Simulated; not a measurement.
## TiO2 monolayer (2H): energy less the reference against strain, fitted and tested on a withheld row

System: TiO2 monolayer (2H), 1 Ti and 2 O in the cell.

Method: DFT PBE, scalar-relativistic, plane waves, PAW; PAW set soft_1. Settings shared by all rows: cutoff 420 eV. The width is clamped, so the contraction across the strain that a free sheet shows is left out. The starting cell was built on a prototype and not taken from a measurement. Only the zone centre was solved, so an instability at another wavevector cannot show here.

Energies are extrapolated to zero smearing, and E0 is that at rest; imaginary frequencies occur in the series; the cell is clamped and the atoms are relaxed.

The table, with one value held back:

```
strain (%)  energy less the reference (meV/atom)
        -3                                 12.17
        -2                                  5.33
        -1                                     ?
         0                                  0.00
         1                                  1.27
         2                                  4.98
         3                                 10.99
         4                                 19.14
         5                                 29.24
```

Q: What energy less the reference should the row at strain = -1 % hold? Fit a suitable law to the other rows.

**Law.** Counted from rest, the energy starts with the square of the strain, and a cubic term holds the first anharmonic part. In symbols, E = c2 x² + c3 x³, x in %, with energy less the reference in meV/atom.

**Fit.** Least squares on 7 rows gives c2 = 1.2858 and c3 = -0.022977.

```
strain (%)  computed     fit  computed − fit
        -3     12.17  12.193          -0.023
        -2      5.33   5.327           0.003
         1      1.27   1.263           0.007
         2      4.98   4.959           0.021
         3     10.99  10.952           0.038
         4     19.14  19.102           0.038
         5     29.24  29.273          -0.033
```

The cubic term is negative, so stretching costs less than compression of the same size.

**Prediction.** At strain = -1 % the law predicts 1.309 meV/atom. The computed value is 1.30 meV/atom, 0.009 below the prediction. The row lies between fitted rows, so this is an interpolation. The miss is smaller than the rms residual of the fit, 0.027.

Measured cost of this study's runs, whether or not they are used above (PBE, TiO2, 3 atoms, cutoff 420 eV), all on 4 threads of Arm Neoverse N1, shared host:

| run | k-mesh | runs | wall time |
| --- | --- | --- | --- |
| cell relaxation | 9×9×1 | 1 | 22 s |
| cell relaxation | 12×12×1 | 2 | 10 to 13 s each |
| DFPT phonons | 12×12×1 | 9 | 49 to 82 s each |
| relaxation of atoms | 12×12×1 | 8 | 31 to 37 s each |

[Logs are printed without paths, hosts, clocks, repeated set-up lines and the standing remarks that a program may print on its own settings, such as how far it seeks lower states.]

[Hosts, paths, dates, database ids (printed as entryN), source tags and the programs' standing remarks are cut or masked in the printed files.]
